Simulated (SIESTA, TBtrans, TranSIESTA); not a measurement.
# Green-function transport: Al chain with one bond drawn out by 0.5 Å, part 4 of 4

Wanted: T(E) and the current-voltage curve of Al chain with one bond drawn out by 0.5 Å. The current runs along the third cell vector; the first and last atoms are layers of the leads.

SIESTA 5.4.2, TranSIESTA 5.4.2 and TBtrans 5.4.2; LDA, numerical atomic orbitals (DZP), PseudoDojo norm-conserving files converted to PSML; Green functions with half-infinite leads (the session's first sound run).

So far, transmission at the Fermi level: step 4 (T(E) at 0 V) 1.70; step 6 (bias 0.2 V) 1.70; step 8 (bias 0.4 V) 1.44; step 10 (bias 0.6 V) 0.764.

## 12. Transmission and current under bias, bias 0.8 V

This step: LDA, numerical atomic orbitals (DZP), PseudoDojo norm-conserving files converted to PSML; open system by non-equilibrium Green functions (TBtrans 5.4.2).

The input, TBT.fdf:

```
TS.Voltage 0.8 eV
%block TBT.k
  1 0 0 0.0
  0 1 0 0.0
  0 0 1 0.0
%endblock TBT.k
%block TBT.Contour.line
  from -2.0125 eV to 2.0125 eV
  delta 0.025 eV
  method mid-rule
%endblock TBT.Contour.line
TBT.T.Bulk true
TBT.DOS.Gf true
TBT.T.Eig 3
TBT.Elecs.Eta 0.0001 eV
TBT.DOS.A true
TBT.Current.Orb true
%include DEV.fdf
```

Started as:

```bash
OMP_NUM_THREADS=1 mpirun -n 2 tbtrans TBT.fdf > main.tbt0.8.out
```

What it wrote:

```text
[set-up: chosen lines alone; mixer, timer, moment and ruler lines and repeats of a warning are left out throughout]
                           *  WELCOME TO TBtrans  *
reinit: Reading from file TBT.fdf
reinit: System Label: DEV
tbt: Number of transport k-points = 1
tbt: Electronic temperature (reference)             =  300.0000 K
tbt: Voltage                                        =    0.8000 Volts
tbt:           >> Electrodes <<
tbt: >> Left
tbt:   Chemical shift                               =    0.400000 eV
tbt:   Electronic temperature                       =  300.000000 K
[...]
tbt:   Chemical shift                               =   -0.400000 eV
tbt:   Electronic temperature                       =  300.000000 K
tbt:   Electrode self-energy imaginary Eta          =  0.1000E-03 eV
ts:              >> TBtrans contour <<
 Left principal cell is perfect!
 Right principal cell is perfect!
Region (4): [A]-device
  [ 5 -- 8 ]
  [ 1 -- 4 ]
  [ 5 -- 7 ]
  [ 9 -- 12 ]
  [ 6 -- 8 ]
Region (2): [TRI] device region
tbt: [memory] sum of electrode and sparse: 625.641 kB
tbt: Estimated file size of DEV.TBT.nc: 1.677 MB
[...]
Currents (ensure entire Fermi function window):
Left -> Right, V [V] / I [A]: 0.800000     V / 0.120445E-04 A
Left -> Right, V [V] / P [W]: 0.800000     V / -.184893E-05 W
```

Elapsed: 1.7 s, on 2 MPI ranks of Arm Neoverse V2, shared host; peak memory 0.19 GiB.

One spin; bias 0.8 V; set to 0 where a lead has no channel. Table of transmission by energy, zero at the mean Fermi level:

energy (eV), transmission and a bar:
```
   -2.000       0.98 ############
   -1.900       0.96 ###########
   -1.800       0.89 ###########
   -1.700       0.61 #######
   -1.600       0.00 
   -1.500       0.00 
   -1.400       0.00 
   -1.300       0.00 
   -1.200       0.00 
   -1.100       0.00 
   -1.000       0.00 
   -0.900       0.00 
   -0.800       0.00 
   -0.700       0.00 
   -0.600       0.00 
   -0.500       0.00 
   -0.400       0.00 
   -0.300       0.00 
   -0.200       0.00 
   -0.100       0.00 
    0.000       0.00 
    0.100       0.62 #######
    0.200       0.85 ##########
    0.300       1.01 ############
    0.400       1.14 ##############
    0.500       1.26 ###############
    0.600       1.37 ################
    0.700       1.46 #################
    0.800       1.54 ##################
    0.900       1.61 ###################
    1.000       1.66 ####################
    1.100       1.71 ####################
    1.200       1.74 #####################
    1.300       2.16 ##########################
    1.400       2.30 ###########################
    1.500       2.38 ############################
    1.600       2.43 #############################
    1.700       2.47 #############################
    1.800       2.50 ##############################
    1.900       2.51 ##############################
    2.000       2.52 ##############################
```

The current is 24.1 μA for both spins, so I/V is 0.389 G0. TBtrans prints one spin, half of that. It rests on the potential of the step before, which overshoots the leads' levels, so it shares that doubt. By hand: Landauer's sum over the window from -0.4 to 0.4 eV: T at five even points is 0, 0, 5.1e-17, 0.850, 1.14, Simpson's rule gives a mean of 0.379, and I ≈ 77.48 µS × 0.379 × 0.8 V = 23.5 μA, with sharp Fermi edges.

## 13. The open system under bias, bias 1 V

This step: LDA, numerical atomic orbitals (DZP), PseudoDojo norm-conserving files converted to PSML; open system by non-equilibrium Green functions (TranSIESTA 5.4.2).

The bias moves on to 1 V from the last converged density.

The input, DEV.fdf:

```
SystemLabel DEV
NumberOfAtoms 12
NumberOfSpecies 1
%block ChemicalSpeciesLabel
  1 13 Al
%endblock ChemicalSpeciesLabel
LatticeConstant 1.0 Ang
%block LatticeVectors
  9.000000 0.000000 0.000000
  0.000000 9.000000 0.000000
  0.000000 0.000000 29.300000
%endblock LatticeVectors
AtomicCoordinatesFormat Ang
%block AtomicCoordinatesAndAtomicSpecies
  4.500000 4.500000 1.200000 1
  4.500000 4.500000 3.600000 1
  4.500000 4.500000 6.000000 1
  4.500000 4.500000 8.400000 1
  4.500000 4.500000 10.800000 1
  4.500000 4.500000 13.200000 1
  4.500000 4.500000 16.100000 1
  4.500000 4.500000 18.500000 1
  4.500000 4.500000 20.900000 1
  4.500000 4.500000 23.300000 1
  4.500000 4.500000 25.700000 1
  4.500000 4.500000 28.100000 1
%endblock AtomicCoordinatesAndAtomicSpecies
XC.Functional LDA
XC.Authors PW92
PAO.BasisSize DZP
PAO.EnergyShift 0.01 Ry
PAO.SplitNorm 0.15
Mesh.Cutoff 250 Ry
ElectronicTemperature 300 K
Spin non-polarized
MaxSCFIterations 120
SCF.MustConverge true
SCF.DM.Tolerance 0.002
SCF.H.Tolerance 0.03 eV
TS.SCF.DM.Tolerance 0.0001
TS.SCF.H.Tolerance 3.675e-04 Ry
SCF.Mixer.Method Pulay
SCF.Mixer.Weight 0.1
SCF.Mixer.History 4
WriteMullikenPop 1
%block kgrid.MonkhorstPack
  1 0 0 0.0
  0 1 0 0.0
  0 0 6 0.0
%endblock kgrid.MonkhorstPack
%block TS.Elecs
  Left
  Right
%endblock TS.Elecs
%block TS.Elec.Left
  HS ELEC.TSHS
  DM-init bulk
  chemical-potential Left
  semi-inf-direction -A3
  electrode-position 1
  bulk true
  Eta 0.0001 eV
  Out-of-core true
  tbt.Out-of-core false
%endblock TS.Elec.Left
%block TS.Elec.Right
  HS ELEC.TSHS
  DM-init bulk
  chemical-potential Right
  semi-inf-direction +A3
  electrode-position end -1
  bulk true
  Eta 0.0001 eV
  Out-of-core true
  tbt.Out-of-core false
%endblock TS.Elec.Right
%block TS.ChemPots
  Left
  Right
%endblock TS.ChemPots
%block TS.ChemPot.Left
  mu V/2
  contour.eq
    begin
      C-Left
      T-Left
    end
%endblock TS.ChemPot.Left
%block TS.Contour.C-Left
  part circle
  from -30.0 eV + V/2 to -10 kT + V/2
  points 25
  method g-legendre
%endblock TS.Contour.C-Left
%block TS.Contour.T-Left
  part tail
  from prev to inf
  points 10
  method g-fermi
%endblock TS.Contour.T-Left
%block TS.ChemPot.Right
  mu -V/2
  contour.eq
    begin
      C-Right
      T-Right
    end
%endblock TS.ChemPot.Right
%block TS.Contour.C-Right
  part circle
  from -30.0 eV - V/2 to -10 kT - V/2
  points 25
  method g-legendre
%endblock TS.Contour.C-Right
%block TS.Contour.T-Right
  part tail
  from prev to inf
  points 10
  method g-fermi
%endblock TS.Contour.T-Right
TS.Elecs.Neglect.Principal true
TS.Contours.Eq.Pole 2.5 eV
%block TS.Contours.nEq
  neq
%endblock TS.Contours.nEq
%block TS.Contour.nEq.neq
  part line
  from -|V|/2 - 5 kT to |V|/2 + 5 kT
  delta 0.02 eV
  method mid-rule
%endblock TS.Contour.nEq.neq
SaveElectrostaticPotential true
DM.UseSaveDM true
SolutionMethod transiesta
TS.Voltage 1.0 eV
TS.SCF.dQ.Converge false
TS.Contours.nEq.Eta 0.005 eV
```

Started as:

```bash
OMP_NUM_THREADS=1 mpirun -n 2 siesta DEV.fdf > main.scf1.out
```

What it wrote:

```text
[...]
initatomlists: Number of atoms, orbitals, and projectors:     12   156   216
siesta: k-grid: Number of k-points = 4
ts: Voltage                                         =    1.0000 Volts
Attempting to read DM, EDM from TSDE file... Succeeded...
InitMesh: MESH = 90 x 90 x 288 = 2332800
[...]
iscf     Eharris(eV)        E_KS(eV)     FreeEng(eV)     dDmax    Ef(eV) dHmax(eV)
[...]
ts-scf:   14     -998.931317     -998.920421     -998.920421  0.000631 -4.119589  0.024975
ts-q:    10.949    10.715     0.946    10.715     1.298 -0.920E-01
[...]
ts-q:    10.949    10.715     0.946    10.715     1.298 -0.929E-01
ts-scf:   17     -998.909834     -998.909955     -998.909955  0.000055 -4.119589  0.000954
[...]
SCF Convergence by DM+H criterion
max |DM_out - DM_in|         :     0.0000554002
max |H_out - H_in|      (eV) :     0.0009540211
     Q(TS) - Q(dev)          :    -0.0928685035
SCF cycle converged after 17 iterations
Total charge                  [Q]  :     35.90713
Excess charge                [dQ]  : -9.28685E-02
siesta:         Total =    -742.329704
siesta:         Fermi =      -4.119589
dhscf: Vacuum level (max, mean) =    0.410014   -0.330645 eV
Job completed
```

The job ended after 19 s (2 MPI ranks; peak memory 0.77 GiB).

Electrostatic, mean over the points within 1.5 Å of the atoms' projections. Table of potential energy less that at 0 V, bias 1 V by z:

```tsv
z (Å)	potential energy less that at 0 V, bias 1 V (eV)
0	0.501
1	0.460
2	0.414
3	0.363
4	0.309
5	0.259
6	0.230
7	0.271
8	0.391
9	0.206
10	-0.427
11	-0.895
12	-0.570
13	-0.237
14	-0.255
15	-0.260
16	-0.372
17	-0.475
18	-0.463
19	-0.528
20	-0.504
21	-0.499
22	-0.465
23	-0.429
24	-0.414
25	-0.412
26	-0.420
27	-0.437
28	-0.461
29	-0.492
```

The open region is not held to a fixed charge; it ends 0.093 electron under neutrality, which can shift levels. The potential overshoots the leads' levels inside the junction.

## 14. The series together

The series side by side:

```tsv
bias (V)	excess charge of the open region (e)
0.2	-0.00162
0.4	-0.0234
0.6	-0.0577
0.8	-0.0778
1	-0.0929
```

The potential energy less that at 0 V (0.2) oscillates, so the rows of the table below give means over windows of 5.19 Å about each position, cut where the curve ends. Its maxima inside the range that stand out by 2 % of the span (Å: eV): 8.5: 0.0891, 12.7: 0.0603, 15.0: -8.2e-5, 17.9: -0.0368, 23.4: -0.0779. Its minima: 6.2: 0.0715, 11.2: 0.0178, 14.3: -0.00518, 16.7: -0.0651, 20.7: -0.0948.

The runs together. Table of potential energy less that at 0 V by z; means over each step:

```tsv
z (Å)	0.2 (eV)	0.4 (eV)	0.6 (eV)	0.8 (eV)	1 (eV)
2.60	0.0865	0.156	0.221	0.298	0.381
7.79	0.0739	0.0929	0.0827	0.111	0.155
12.97	0.0222	-0.0195	-0.183	-0.320	-0.444
18.16	-0.0598	-0.144	-0.270	-0.374	-0.471
23.35	-0.0827	-0.166	-0.256	-0.347	-0.439
28.54	-0.0924	-0.180	-0.268	-0.360	-0.453
```

## 15. Transmission and current under bias, bias 1 V

This step: LDA, numerical atomic orbitals (DZP), PseudoDojo norm-conserving files converted to PSML; open system by non-equilibrium Green functions (TBtrans 5.4.2).

Edit TBT.fdf of step 12 so:

```diff
@@ -1,2 +1,2 @@
-TS.Voltage 0.8 eV
+TS.Voltage 1.0 eV
 %block TBT.k
```

Started as:

```bash
OMP_NUM_THREADS=1 mpirun -n 2 tbtrans TBT.fdf > main.tbt1.out
```

What it wrote:

```text
[set-up: chosen lines alone; mixer, timer, moment and ruler lines and repeats of a warning are left out throughout]
                           *  WELCOME TO TBtrans  *
reinit: Reading from file TBT.fdf
reinit: System Label: DEV
tbt: Number of transport k-points = 1
tbt: Electronic temperature (reference)             =  300.0000 K
tbt: Voltage                                        =    1.0000 Volts
tbt:           >> Electrodes <<
tbt: >> Left
tbt:   Chemical shift                               =    0.500000 eV
tbt:   Electronic temperature                       =  300.000000 K
[...]
tbt:   Chemical shift                               =   -0.500000 eV
tbt:   Electronic temperature                       =  300.000000 K
tbt:   Electrode self-energy imaginary Eta          =  0.1000E-03 eV
ts:              >> TBtrans contour <<
 Left principal cell is perfect!
 Right principal cell is perfect!
Region (4): [A]-device
  [ 5 -- 8 ]
  [ 1 -- 4 ]
  [ 5 -- 7 ]
  [ 9 -- 12 ]
  [ 6 -- 8 ]
Region (2): [TRI] device region
tbt: [memory] sum of electrode and sparse: 625.641 kB
tbt: Estimated file size of DEV.TBT.nc: 1.677 MB
[...]
Currents (ensure entire Fermi function window):
Left -> Right, V [V] / I [A]:  1.00000     V / 0.127942E-04 A
Left -> Right, V [V] / P [W]:  1.00000     V / -.191802E-05 W
```

Elapsed: 1.7 s, on 2 MPI ranks; peak memory 0.2 GiB.

One spin; bias 1 V; set to 0 where a lead has no channel. Transmission against energy, zero at the mean Fermi level:

energy (eV), transmission and a bar:
```
   -2.000       0.95 ###########
   -1.900       0.88 ##########
   -1.800       0.58 #######
   -1.700       0.00 
   -1.600       0.00 
   -1.500       0.00 
   -1.400       0.00 
   -1.300       0.00 
   -1.200       0.00 
   -1.100       0.00 
   -1.000       0.00 
   -0.900       0.00 
   -0.800       0.00 
   -0.700       0.00 
   -0.600       0.00 
   -0.500       0.00 
   -0.400       0.00 
   -0.300       0.00 
   -0.200       0.00 
   -0.100       0.00 
    0.000       0.00 
    0.100       0.00 
    0.200       0.62 #######
    0.300       0.90 ###########
    0.400       1.10 #############
    0.500       1.26 ###############
    0.600       1.40 #################
    0.700       1.52 ##################
    0.800       1.61 ###################
    0.900       1.69 ####################
    1.000       1.74 #####################
    1.100       1.78 #####################
    1.200       1.80 #####################
    1.300       1.80 #####################
    1.400       2.24 ###########################
    1.500       2.36 ############################
    1.600       2.43 #############################
    1.700       2.47 #############################
    1.800       2.50 ##############################
    1.900       2.51 ##############################
    2.000       2.53 ##############################
```

The current is 25.6 μA for both spins, so I/V is 0.330 G0. TBtrans prints one spin, half of that. It rests on the potential of the step before, which overshoots the leads' levels, so it shares that doubt.

## 16. Side by side

Results by setting:

```tsv
bias (V)	current (A, both spins)
0.2	2.64e-5
0.4	4.09e-5
0.6	2.66e-5
0.8	2.41e-5
1	2.56e-5
```

The runs together. The transmission by energy, zero at the mean Fermi level:

```tsv
energy (eV)	0.2	0.4	0.6	0.8	1
-2.000	0.951	0.956	0.978	0.980	0.952
-1.800	0.966	0.965	0.964	0.893	0.585
-1.600	0.972	0.924	0.648	0	0
-1.400	0.780	0	0	0	0
-1.200	0	0	0	0	0
-1.000	0	0	0	0	0
-0.800	0	0	0	0	1.8e-5
-0.600	0	0	0	0	0
-0.400	0	0	0	0	0
-0.225	1.80	0	0	0	0
-0.200	1.79	0	0	0	0
0.000	1.70	1.44	0.764	0	0
0.200	1.64	1.42	1.06	0.850	0.622
0.400	1.60	1.44	1.22	1.14	1.10
0.600	1.57	1.47	1.37	1.37	1.40
0.800	1.56	1.51	1.50	1.54	1.61
1.000	1.87	1.55	1.60	1.66	1.74
1.200	2.08	2.07	2.04	1.74	1.80
1.400	2.19	2.23	2.29	2.30	2.24
1.600	2.27	2.32	2.40	2.43	2.43
1.800	2.34	2.39	2.47	2.50	2.50
2.000	2.39	2.44	2.51	2.52	2.53
```

## 17. Current against voltage

This step: LDA, numerical atomic orbitals (DZP), PseudoDojo norm-conserving files converted to PSML; open system by non-equilibrium Green functions (SIESTA post-processed).

The currents of all voltages are gathered, beside the estimate that a fixed zero-bias T(E) would give.

Table of current through one cell, both spins by bias:

```tsv
bias (V)	self-consistent (μA)	from the zero-bias transmission (μA)
0.000	0	0
0.200	26.4	26.3
0.400	40.9	52.3
0.600	26.6	77.0
0.800	24.1	95.9
1.000	25.6	109
```

## 18. Outcome

| Quantity | Value |
| --- | --- |
| conductance, first run | 1.70 G₀ |
| current at 1 V, first run | 25.6 μA |

In words: The junction conducts 1.70 G0 at zero bias and carries 25.6 μA at 1 V. The junction passes 85 % of what the lead's channels allow. At 1 V the self-consistent current is 0.23 times what the zero-bias transmission gives. The current falls with rising bias somewhere in the sweep (negative differential resistance); finite bands of thin leads often cause that. Under bias the potential overshoots the leads' levels inside the junction. The geometry stands as built, unrelaxed; at zero bias the first case bears forces up to 1.8 eV/Å on atoms away from the electrode layers. The leads are evenly spaced chains of single atoms, an idealisation: real ones can dimerise or buckle, and some carry moments.

[Logs are printed without paths, hosts, clocks, repeated set-up lines and the standing remarks that a program may print on its own settings, such as how far it seeks lower states.]

[Hosts, paths, dates, database ids (printed as entryN), source tags and the programs' standing remarks are cut or masked in the printed files.]

[The hand estimate by Mott's formula is printed only where it lies within 25 % of the full integral.]
